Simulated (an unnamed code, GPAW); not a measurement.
# A Rh chain with an N atom bridging one bond: relaxation, then transmission at several levels

How well does a Rh chain with an N atom bridging one bond conduct once its atoms have relaxed, and how much do cheaper levels lose?

Program: GPAW 26.7.0 and the unnamed code. Level of theory: unnamed-code plane waves; relaxation of the junction with the lead ends held, in the first sound run; inputs show where later runs differ. Results are calculated unless marked as measured.

## Step 1: Set-up

The cell holds 17 atoms: 16 Rh and 1 N. Cell: a = 9.000 Å, b = 9.000 Å, c = 37.000 Å, α = 90.0°, β = 90.0°, γ = 90.0°. Regions: left lead, 8 atoms (8 Rh); channel, 1 atom (1 N); right lead, 8 atoms (8 Rh). Vacuum lies along a and b. The structure is stacked along c, and the current runs across the ab planes.

## Step 2: Relaxing the atoms

Transmission follows bond lengths closely, so the atoms between the held lead ends are relaxed first, from a slightly shaken start that lets symmetry break.

Contents of input.yaml:

```yaml
crystal:
  lattice:
    - [9.0, 0.0, 0.0]
    - [0.0, 9.0, 0.0]
    - [0.0, 0.0, 37.0]
  atoms:
    - { symbol: Rh, position: [0.5, 0.5, 0.0310810811] }
    - { symbol: Rh, position: [0.5, 0.5, 0.0932432432] }
    - { symbol: Rh, position: [0.5, 0.5, 0.1554054054] }
    - { symbol: Rh, position: [0.5, 0.5, 0.2175675676] }
    - { symbol: Rh, position: [0.5, 0.5, 0.2797297297] }
    - { symbol: Rh, position: [0.5, 0.5, 0.3418918919] }
    - { symbol: Rh, position: [0.5036708748, 0.5011281043, 0.4036162393] }
    - { symbol: Rh, position: [0.4957991938, 0.4936845958, 0.4662313283] }
    - { symbol: "N", position: [0.6320438947, 0.4970928135, 0.4998200247] }
    - { symbol: Rh, position: [0.4998271799, 0.4924107239, 0.5345339026] }
    - { symbol: Rh, position: [0.493243848, 0.506198747, 0.596424785] }
    - { symbol: Rh, position: [0.5, 0.5, 0.6581081081] }
    - { symbol: Rh, position: [0.5, 0.5, 0.7202702703] }
    - { symbol: Rh, position: [0.5, 0.5, 0.7824324324] }
    - { symbol: Rh, position: [0.5, 0.5, 0.8445945946] }
    - { symbol: Rh, position: [0.5, 0.5, 0.9067567568] }
    - { symbol: Rh, position: [0.5, 0.5, 0.9689189189] }
kpoints:
  mp_grid: { grid: [1, 1, 2] }
hamiltonian:
  xc: pbe
scf:
  occupations: { method: fermi_dirac, width: 0.1 }
relax:
  f_tol: 0.03
  max_steps: 80
  constraints: [{ sites: [0, 1, 2, 3, 4, 5, 11, 12, 13, 14, 15, 16] }]
```

The run is started by

```console
$ dft run input.yaml --threads 4 --pin off --max-ram 8192MiB --backend cpu --events-out ev --progress --plain --runs-dir out
```

Numbers of over 12 decimals in the logs are rounded to 6 here.

The program printed:

```text
Engine: dft, x86_64-unknown-linux-gnu
Pseudopotentials: kind: paw
Pseudopotential: Rh, paw, valence charge 17, recommended cutoff 420 eV (normal), Rh.paw
Pseudopotential: N, paw, valence charge 5, recommended cutoff 420 eV (normal), N.paw
Functional definition: PBE
  parameter kappa = 0.804
  parameter beta = 0.066725
  exchange = pbe_x(kappa = kappa, mu = beta*pi^2/3)
  correlation = pbe_c(beta = beta)
Crystal: 17 atoms, lattice volume = 2997.000 Å³
Basis set: ecut = 420 eV, 58559 PW (Γ), exchange–correlation on 128×128×500 points (8 copies of the dense FFT grid, shifted against one another)
Bands: 167, of which v1, the nominal top of the filled ones, is band 139 counted from 1 (138 counted from 0)
Symmetry: 1 space group operations
Space group: P1 (ITA 1), of the structure as read, at distance tolerance 1.4e-4 Å
k-points: 2
Non-local potential: Rh, projectors of the file, l = 0: 3, l = 1: 2, l = 2: 2, l = 3: 1
Non-local potential: N, projectors of the file, l = 0: 2, l = 1: 2, l = 2: 1
PAW form: soft (Blöchl's): semilocal exchange-correlation on the pseudo side does not see the compensation charge
PAW one-centre angular grid: Rh, 590 points (default); XC on 64 Gauss nodes
PAW one-centre angular grid: N, 110 points (default); XC on 64 Gauss nodes
Initial density: superposition of atomic densities (neutral atoms: chi_scale 0, normalization atom), corrected by the library's trained network
Initial wavefunctions: pseudopotential atomic-orbital guess
Functional: x = pbe(κ = 0.804, μ = 0.219515), c = pbe(β = 0.066725)
SCF iter   1: F=—  HF=-102778.977226 eV  |F-HF|=—  |Δ(HF+E_count)|=         —  Δρ=1.20e-2  dr2=2.02e1  ethr=1.77e-3  ⟨swp⟩=6.0  Hψ=1237  notcnv=0
preconditioner: auto → LDOS  [metal: Δε(μ)=0.031 eV  Ē_g=3.642 eV  σ=0.100 eV  W_gap=0.08  n_scr=320 (ndim 8)  ℏωp=8.3 eV  f_vac=0.754  D(μ)=34.74/eV (n_scr^D=148)  β→1.0]
SCF iter   2: F=—  HF=-102778.542615 eV  |F-HF|=—  |Δ(HF+E_count)|=   4.35e-1  Δρ=7.69e-3  dr2=1.43e0  ethr=1.77e-3  ⟨swp⟩=3.5  Hψ=571  notcnv=0  defer=4
SCF iter   3: F=—  HF=-102778.559384 eV  |F-HF|=—  |Δ(HF+E_count)|=   1.68e-2  Δρ=1.89e-3  dr2=1.73e-1  ethr=5.14e-4  ⟨swp⟩=2.0  Hψ=472  notcnv=0  defer=4
SCF iter   4: F=—  HF=-102778.586680 eV  |F-HF|=—  |Δ(HF+E_count)|=   2.73e-2  Δρ=4.77e-4  dr2=1.57e-2  ethr=6.26e-5  ⟨swp⟩=2.5  Hψ=581  notcnv=0  defer=4
SCF iter   5: F=—  HF=-102778.595879 eV  |F-HF|=—  |Δ(HF+E_count)|=   9.20e-3  Δρ=2.12e-4  dr2=3.60e-3  ethr=5.66e-6  ⟨swp⟩=1.5  Hψ=335  notcnv=0  defer=4
SCF iter   6: F=—  HF=-102778.596929 eV  |F-HF|=—  |Δ(HF+E_count)|=   1.05e-3  Δρ=7.25e-5  dr2=3.72e-4  ethr=1.30e-6  ⟨swp⟩=2.0  Hψ=332  notcnv=0  defer=4
SCF iter   7: F=—  HF=-102778.597040 eV  |F-HF|=—  |Δ(HF+E_count)|=   1.11e-4  Δρ=2.86e-5  dr2=4.51e-5  ethr=1.34e-7  ⟨swp⟩=2.0  Hψ=367  notcnv=0  defer=4
SCF iter   8: F=-102778.597121 eV  HF=-102778.597118 eV  |F-HF|=3.38e-6  |Δ(HF+E_count)|=   7.77e-5  Δρ=8.98e-6  dr2=4.92e-6  ethr=8.12e-9  ⟨swp⟩=4.0  Hψ=1029  notcnv=0
SCF 1 converged in 8 iterations: F = -102778.597121 eV  dr2 = 4.92e-6
  greatest PAW one-centre occupation: 1.000 electrons in one spin orbital (limit 2), on the Rh atom at site 7 (counted from 0), in its partial waves of l = 0
relax step   1: F+E_penalty+E_count = -102778.59712110 eV  Δ(F+E_penalty+E_count) = +0.000e0 eV  max|allowed force component| = 1.608e0 eV/Å  Δτ_max = 0.0000 Å  (8 SCF iters, dr2 threshold 2.25e-5 eV, accepted)
Initial density: handed on by an earlier stage of this run
Initial wavefunctions: those handed on with the density
iter 1 solved again at ethr=1.35e-4 eV; its pass at ethr=3.10e-3 eV (dr2=3.74e-1 eV) is discarded
SCF iter   1: F=—  HF=-102778.879422 eV  |F-HF|=—  |Δ(HF+E_count)|=         —  Δρ=6.62e-3  dr2=3.75e-1  ethr=1.35e-4  ⟨swp⟩=1.0  Hψ=1094  notcnv=0  defer=4
preconditioner: auto → LDOS  [metal: Δε(μ)=0.032 eV  Ē_g=3.605 eV  σ=0.100 eV  W_gap=0.08  n_scr=320 (ndim 8)  ℏωp=8.3 eV  f_vac=0.769  D(μ)=43.27/eV (n_scr^D=222)  β→1.0]
SCF iter   2: F=—  HF=-102778.823013 eV  |F-HF|=—  |Δ(HF+E_count)|=   5.64e-2  Δρ=3.40e-3  dr2=1.52e-1  ethr=1.35e-4  ⟨swp⟩=2.0  Hψ=655  notcnv=0  defer=4
SCF iter   3: F=—  HF=-102778.788689 eV  |F-HF|=—  |Δ(HF+E_count)|=   3.43e-2  Δρ=5.69e-4  dr2=1.42e-2  ethr=5.50e-5  ⟨swp⟩=2.5  Hψ=630  notcnv=0  defer=4
SCF iter   4: F=—  HF=-102778.788200 eV  |F-HF|=—  |Δ(HF+E_count)|=   4.90e-4  Δρ=1.60e-4  dr2=7.02e-4  ethr=5.13e-6  ⟨swp⟩=2.0  Hψ=464  notcnv=0  defer=5
SCF iter   5: F=—  HF=-102778.788410 eV  |F-HF|=—  |Δ(HF+E_count)|=   2.10e-4  Δρ=8.61e-5  dr2=3.28e-4  ethr=2.53e-7  ⟨swp⟩=2.0  Hψ=539  notcnv=0  defer=5
SCF iter   6: F=—  HF=-102778.788465 eV  |F-HF|=—  |Δ(HF+E_count)|=   5.45e-5  Δρ=4.88e-5  dr2=1.12e-4  ethr=1.18e-7  ⟨swp⟩=1.0  Hψ=329  notcnv=0  defer=5
SCF iter   7: F=-102778.788492 eV  HF=-102778.788493 eV  |F-HF|=1.39e-6  |Δ(HF+E_count)|=   2.88e-5  Δρ=1.88e-5  dr2=1.86e-5  ethr=3.61e-8  ⟨swp⟩=2.5  Hψ=960  notcnv=0
SCF 2 converged in 7 iterations: F = -102778.788492 eV  dr2 = 1.86e-5
relax step   2: F+E_penalty+E_count = -102778.78849191 eV  Δ(F+E_penalty+E_count) = -1.914e-1 eV  max|allowed force component| = 4.489e-1 eV/Å  Δτ_max = 0.0953 Å  (7 SCF iters, dr2 threshold 1.00e-4 eV, accepted)
iter 1 solved again at ethr=4.06e-4 eV; its pass at ethr=3.10e-3 eV (dr2=1.12e0 eV) is discarded
SCF iter   1: F=—  HF=-102779.191634 eV  |F-HF|=—  |Δ(HF+E_count)|=         —  Δρ=9.50e-3  dr2=1.11e0  ethr=4.06e-4  ⟨swp⟩=1.0  Hψ=1130  notcnv=0  defer=5
preconditioner: auto → LDOS  [metal: Δε(μ)=0.062 eV  Ē_g=3.583 eV  σ=0.100 eV  W_gap=0.15  n_scr=320 (ndim 8)  ℏωp=8.3 eV  f_vac=0.769  D(μ)=41.85/eV (n_scr^D=206)  β→1.0]
SCF iter   2: F=—  HF=-102779.100749 eV  |F-HF|=—  |Δ(HF+E_count)|=   9.09e-2  Δρ=5.67e-3  dr2=4.32e-1  ethr=4.01e-4  ⟨swp⟩=3.0  Hψ=663  notcnv=0  defer=5
SCF iter   3: F=—  HF=-102778.993037 eV  |F-HF|=—  |Δ(HF+E_count)|=   1.08e-1  Δρ=9.59e-4  dr2=3.42e-2  ethr=1.56e-4  ⟨swp⟩=2.0  Hψ=623  notcnv=0  defer=5
SCF iter   4: F=—  HF=-102778.991205 eV  |F-HF|=—  |Δ(HF+E_count)|=   1.83e-3  Δρ=3.30e-4  dr2=2.52e-3  ethr=1.24e-5  ⟨swp⟩=2.5  Hψ=477  notcnv=0  defer=5
SCF iter   5: F=—  HF=-102778.991650 eV  |F-HF|=—  |Δ(HF+E_count)|=   4.45e-4  Δρ=1.06e-4  dr2=5.62e-4  ethr=9.10e-7  ⟨swp⟩=2.5  Hψ=533  notcnv=0  defer=5
SCF iter   6: F=—  HF=-102778.991740 eV  |F-HF|=—  |Δ(HF+E_count)|=   8.95e-5  Δρ=6.40e-5  dr2=1.88e-4  ethr=2.03e-7  ⟨swp⟩=2.0  Hψ=352  notcnv=0  defer=5
SCF iter   7: F=—  HF=-102778.991804 eV  |F-HF|=—  |Δ(HF+E_count)|=   6.41e-5  Δρ=3.00e-5  dr2=4.67e-5  ethr=6.80e-8  ⟨swp⟩=2.0  Hψ=388  notcnv=0  defer=5
[...]
relax step   7: F+E_penalty+E_count = -102779.71122303 eV  Δ(F+E_penalty+E_count) = -1.245e-1 eV  max|allowed force component| = 3.155e-1 eV/Å  Δτ_max = 0.2000 Å  (8 SCF iters, dr2 threshold 1.00e-4 eV, accepted)
relax step   8: F+E_penalty+E_count = -102779.74427058 eV  Δ(F+E_penalty+E_count) = -3.305e-2 eV  max|allowed force component| = 7.742e-2 eV/Å  Δτ_max = 0.1987 Å  (8 SCF iters, dr2 threshold 9.79e-6 eV, accepted)
relax step   9: F+E_penalty+E_count = -102779.74785227 eV  Δ(F+E_penalty+E_count) = -3.582e-3 eV  max|allowed force component| = 2.426e-2 eV/Å  Δτ_max = 0.1014 Å  (10 SCF iters, accepted)
relax step  10: F+E_penalty+E_count = -102779.74403504 eV  Δ(F+E_penalty+E_count) = +3.817e-3 eV  max|allowed force component| = 4.072e-1 eV/Å  Δτ_max = 0.1953 Å  (11 SCF iters, rejected (line search))
relax step  11: F+E_penalty+E_count = -102779.75011541 eV  Δ(F+E_penalty+E_count) = -2.263e-3 eV  max|allowed force component| = 3.003e-2 eV/Å  Δτ_max = 0.0952 Å  (10 SCF iters, accepted)
relax step  12: F+E_penalty+E_count = -102779.75220956 eV  Δ(F+E_penalty+E_count) = -2.094e-3 eV  max|allowed force component| = 4.412e-2 eV/Å  Δτ_max = 0.0957 Å  (10 SCF iters, accepted)
relax step  13: F+E_penalty+E_count = -102779.75310873 eV  Δ(F+E_penalty+E_count) = -8.992e-4 eV  max|allowed force component| = 1.034e-1 eV/Å  Δτ_max = 0.1463 Å  (9 SCF iters, dr2 threshold 1.95e-6 eV, accepted)
relax step  14: F+E_penalty+E_count = -102779.75541265 eV  Δ(F+E_penalty+E_count) = -2.304e-3 eV  max|allowed force component| = 8.643e-2 eV/Å  Δτ_max = 0.0373 Å  (6 SCF iters, dr2 threshold 1.07e-5 eV, accepted)
relax step  15: F+E_penalty+E_count = -102779.75996581 eV  Δ(F+E_penalty+E_count) = -4.553e-3 eV  max|allowed force component| = 2.368e-2 eV/Å  Δτ_max = 0.0995 Å  (8 SCF iters, dr2 threshold 5.22e-6 eV, accepted)
relax step  16: F+E_penalty+E_count = -102779.75996691 eV  Δ(F+E_penalty+E_count) = -1.095e-6 eV  max|allowed force component| = 2.381e-2 eV/Å  Δτ_max = 0.0000 Å  (4 SCF iters, accepted)
relax step  17: F+E_penalty+E_count = -102779.75689512 eV  Δ(F+E_penalty+E_count) = +3.072e-3 eV  max|allowed force component| = 1.985e-1 eV/Å  Δτ_max = 0.1960 Å  (11 SCF iters, rejected (line search))
relax step  18: F+E_penalty+E_count = -102779.76188987 eV  Δ(F+E_penalty+E_count) = -1.923e-3 eV  max|allowed force component| = 3.015e-2 eV/Å  Δτ_max = 0.0956 Å  (10 SCF iters, accepted)
relax step  19: F+E_penalty+E_count = -102779.76294369 eV  Δ(F+E_penalty+E_count) = -1.054e-3 eV  max|allowed force component| = 5.547e-2 eV/Å  Δτ_max = 0.0973 Å  (9 SCF iters, dr2 threshold 9.09e-7 eV, accepted)
relax step  20: F+E_penalty+E_count = -102779.76364689 eV  Δ(F+E_penalty+E_count) = -7.032e-4 eV  max|allowed force component| = 3.966e-2 eV/Å  Δτ_max = 0.0293 Å  (6 SCF iters, dr2 threshold 3.08e-6 eV, accepted)
relax step  21: F+E_penalty+E_count = -102779.76451113 eV  Δ(F+E_penalty+E_count) = -8.642e-4 eV  max|allowed force component| = 1.349e-2 eV/Å  Δτ_max = 0.0690 Å  (9 SCF iters, accepted)
SCF iter   1: F=—  HF=-102779.773727 eV  |F-HF|=—  |Δ(HF+E_count)|=         —  Δρ=2.04e-3  dr2=3.76e-2  ethr=1.87e-4  ⟨swp⟩=3.5  Hψ=652  notcnv=0  defer=6
preconditioner: auto → LDOS  [metal: Δε(μ)=0.028 eV  Ē_g=3.562 eV  σ=0.100 eV  W_gap=0.07  n_scr=320 (ndim 8)  ℏωp=8.3 eV  f_vac=0.767  D(μ)=44.26/eV (n_scr^D=230)  β→1.0]
SCF iter   2: F=—  HF=-102779.769809 eV  |F-HF|=—  |Δ(HF+E_count)|=   3.92e-3  Δρ=1.26e-3  dr2=2.12e-2  ethr=1.36e-5  ⟨swp⟩=2.0  Hψ=647  notcnv=0  defer=6
SCF iter   3: F=—  HF=-102779.764202 eV  |F-HF|=—  |Δ(HF+E_count)|=   5.61e-3  Δρ=1.80e-4  dr2=7.67e-4  ethr=7.65e-6  ⟨swp⟩=2.0  Hψ=587  notcnv=0  defer=6
SCF iter   4: F=—  HF=-102779.764291 eV  |F-HF|=—  |Δ(HF+E_count)|=   8.90e-5  Δρ=1.12e-4  dr2=2.83e-4  ethr=2.77e-7  ⟨swp⟩=2.0  Hψ=539  notcnv=0  defer=6
SCF iter   5: F=—  HF=-102779.764318 eV  |F-HF|=—  |Δ(HF+E_count)|=   2.72e-5  Δρ=3.01e-5  dr2=3.38e-5  ethr=1.02e-7  ⟨swp⟩=1.0  Hψ=328  notcnv=0  defer=6
SCF iter   6: F=—  HF=-102779.764823 eV  |F-HF|=—  |Δ(HF+E_count)|=   5.05e-4  Δρ=1.30e-5  dr2=7.12e-6  ethr=1.22e-8  ⟨swp⟩=2.0  Hψ=443  notcnv=0  defer=6
SCF iter   7: F=—  HF=-102779.764824 eV  |F-HF|=—  |Δ(HF+E_count)|=   1.06e-6  Δρ=6.95e-6  dr2=2.64e-6  ethr=2.57e-9  ⟨swp⟩=2.0  Hψ=388  notcnv=0  defer=6
SCF iter   8: F=—  HF=-102779.764825 eV  |F-HF|=—  |Δ(HF+E_count)|=   4.88e-8  Δρ=2.75e-6  dr2=3.25e-7  ethr=9.54e-10  ⟨swp⟩=1.5  Hψ=329  notcnv=0  defer=6
SCF iter   9: F=-102779.764825 eV  HF=-102779.764825 eV  |F-HF|=2.52e-8  |Δ(HF+E_count)|=   1.40e-8  Δρ=1.11e-6  dr2=6.42e-8  ethr=3.61e-11  ⟨swp⟩=4.0  Hψ=953  notcnv=0
SCF 22 converged in 9 iterations: F = -102779.764825 eV  dr2 = 6.42e-8
relax step  22: F+E_penalty+E_count = -102779.76482453 eV  Δ(F+E_penalty+E_count) = -3.134e-4 eV  max|allowed force component| = 1.125e-2 eV/Å  Δτ_max = 0.0732 Å  (9 SCF iters, accepted)
SCF converged after 9 iterations
Free energy (F): -102779.764825 eV
Harris-Foulkes:  -102779.764825 eV  (|F-HF|=2.52e-8)
Internal energy: -102778.304335 eV  (E = F + TS)
E sigma→0 (E₀):  -102779.034580 eV
Entropy (-TS):   -1.460489 eV (-85.911 meV/atom)
Fermi energy:    -3.143475 eV
--- Per-component energies (eV) ---
  E_band       = -8034.983883
  E_kinetic    = 9283.172690
  E_local      = -95617.051034  (includes V_loc(G=0)·N_el)
  E_nonlocal   = 5813.051263
  E_hartree    = 40674.436146
  E_xc         = -3547.464442
  E_vxc        = -4443.958536  (∫ρ·V_xc dr)
  E_paw        = -57556.865973  (= ΣΔE_a)
  E_vpaw       = -4419.082608  (= ΣTr[D̂ρ^β])
  E_aug_tail   = 0.014413  (compensation charges beyond the density's cutoff)
  E_ewald      = -1827.597400
  E_smearing   = -1.460489  (= −TS)
  E_closure    = 0.000000  (closes the sum)
  Σ components = -102779.764825   (vs F -102779.764825, Δ=0.00e0)
--- Forces (eV/Å), atoms counted from 1 ---
  atom   1  Rh    -0.00095098     0.00197276     0.09282114
  atom   2  Rh     0.00350256    -0.00661595    -0.02154903
  atom   3  Rh     0.00054707    -0.00126831    -0.15294229
  atom   4  Rh    -0.02603170     0.05118470     0.04337935
  atom   5  Rh     0.06209811    -0.12193408     0.57574852
  atom   6  Rh    -0.04849405     0.09439497    -0.52530730
  atom   7  Rh    -0.00293316     0.01125378    -0.01056420
  atom   8  Rh     0.00652310    -0.00945187     0.00045240
  atom   9  N     -0.00917742     0.00779212     0.00176298
  atom  10  Rh     0.00341893    -0.00027342    -0.00034441
  atom  11  Rh    -0.00049715    -0.00728657     0.01027648
  atom  12  Rh     0.04489721    -0.09879188     0.52539982
  atom  13  Rh    -0.05283822     0.12534239    -0.57754142
  atom  14  Rh     0.02221421    -0.05258321    -0.04356475
  atom  15  Rh    -0.00060034     0.00143381     0.15257296
  atom  16  Rh    -0.00273517     0.00677960     0.02328639
  atom  17  Rh     0.00096461    -0.00197662    -0.09388698
  max |Σ_I F_I| component: 9.24e-5 eV/Å
--- Relaxed structure (22 steps of the walk, 20 accepted, 0 SCFs on fresh bases) ---
  F+E_penalty+E_count = -102779.76482453 eV   max|allowed force component| = 1.125e-2 eV/Å
  atoms:
    - { symbol: Rh, position: [0.5, 0.5, 0.0310810811] }
    - { symbol: Rh, position: [0.5, 0.5, 0.0932432432] }
    - { symbol: Rh, position: [0.5, 0.5, 0.1554054054] }
    - { symbol: Rh, position: [0.5, 0.5, 0.217568] }
    - { symbol: Rh, position: [0.5, 0.5, 0.2797297297] }
    - { symbol: Rh, position: [0.5, 0.5, 0.3418918919] }
    - { symbol: Rh, position: [0.544231, 0.413185, 0.398682] }
    - { symbol: Rh, position: [0.479940, 0.539788, 0.454547] }
    - { symbol: N, position: [0.501952, 0.499035, 0.499955] }
    - { symbol: Rh, position: [0.519578, 0.458696, 0.545499] }
    - { symbol: Rh, position: [0.462431, 0.589330, 0.601252] }
    - { symbol: Rh, position: [0.5, 0.5, 0.6581081081] }
    - { symbol: Rh, position: [0.5, 0.5, 0.7202702703] }
    - { symbol: Rh, position: [0.5, 0.5, 0.782432] }
    - { symbol: Rh, position: [0.5, 0.5, 0.844595] }
    - { symbol: Rh, position: [0.5, 0.5, 0.9067567568] }
    - { symbol: Rh, position: [0.5, 0.5, 0.968919] }
```

Run time: 3.5 min. Hardware: 4 threads of Intel Xeon Platinum 8488C (Sapphire Rapids), shared host; peak memory 4.5 GiB; 13 min of CPU time.

This run has no spin polarisation although its electron count is odd.

The steps of the relaxation:

```tsv
step	energy less that of the first step (eV)	largest force component (eV/Å)
1	0.0000	1.6076
2	-0.1914	0.4489
3	-0.3947	0.8152
4	-0.5819	1.3120
5	-0.7656	1.4967
6	-0.9896	1.0058
7	-1.1141	0.3155
8	-1.1472	0.0774
9	-1.1507	0.0243
10	-1.1469	0.4072
11	-1.1530	0.0300
12	-1.1551	0.0441
13	-1.1560	0.1034
14	-1.1583	0.0864
15	-1.1628	0.0237
16	-1.1628	0.0238
17	-1.1598	0.1985
18	-1.1648	0.0302
19	-1.1658	0.0555
20	-1.1665	0.0397
21	-1.1674	0.0135
22	-1.1677	0.0113
```

Relaxation steps 10, 17 were tried and not accepted.

The atoms that moved most (Å):

```tsv
atom	dx	dy	dz	length
N9	-1.171	0.017	0.005	1.171
Rh7	0.365	-0.791	-0.183	0.891
Rh11	-0.277	0.748	0.179	0.818
Rh8	-0.143	0.415	-0.432	0.616
Rh10	0.178	-0.303	0.406	0.537
```

Final coordinates:

```cif
data_structure
_symmetry_space_group_name_H-M 'P 1'
_symmetry_Int_Tables_number 1
_cell_length_a 9.0000
_cell_length_b 9.0000
_cell_length_c 37.0000
_cell_angle_alpha 90.000
_cell_angle_beta 90.000
_cell_angle_gamma 90.000
_cell_volume 2997.00
loop_
_atom_site_label
_atom_site_type_symbol
_atom_site_fract_x
_atom_site_fract_y
_atom_site_fract_z
_atom_site_occupancy
Rh1 Rh 0.50000 0.50000 0.03108 1
Rh2 Rh 0.50000 0.50000 0.09324 1
Rh3 Rh 0.50000 0.50000 0.15541 1
Rh4 Rh 0.50000 0.50000 0.21757 1
Rh5 Rh 0.50000 0.50000 0.27973 1
Rh6 Rh 0.50000 0.50000 0.34189 1
Rh7 Rh 0.54423 0.41318 0.39868 1
Rh8 Rh 0.47994 0.53979 0.45455 1
N9 N 0.50195 0.49903 0.49996 1
Rh10 Rh 0.51958 0.45870 0.54550 1
Rh11 Rh 0.46243 0.58933 0.60125 1
Rh12 Rh 0.50000 0.50000 0.65811 1
Rh13 Rh 0.50000 0.50000 0.72027 1
Rh14 Rh 0.50000 0.50000 0.78243 1
Rh15 Rh 0.50000 0.50000 0.84459 1
Rh16 Rh 0.50000 0.50000 0.90676 1
Rh17 Rh 0.50000 0.50000 0.96892 1
```

This step gave:

| Quantity | Value |
| --- | --- |
| free energy | -102779.7648 eV |
| smearing term TS | 1.460 eV |
| symmetry operations | 1 |

The relaxation lowered the energy of the cell by 1.17 eV.

(Continued in part 2 of 4.)

[Logs are printed without paths, hosts, clocks, repeated set-up lines and the standing remarks that a program may print on its own settings, such as how far it seeks lower states.]

[Hosts, paths, dates, database ids (printed as entryN), source tags and the programs' standing remarks are cut or masked in the printed files.]
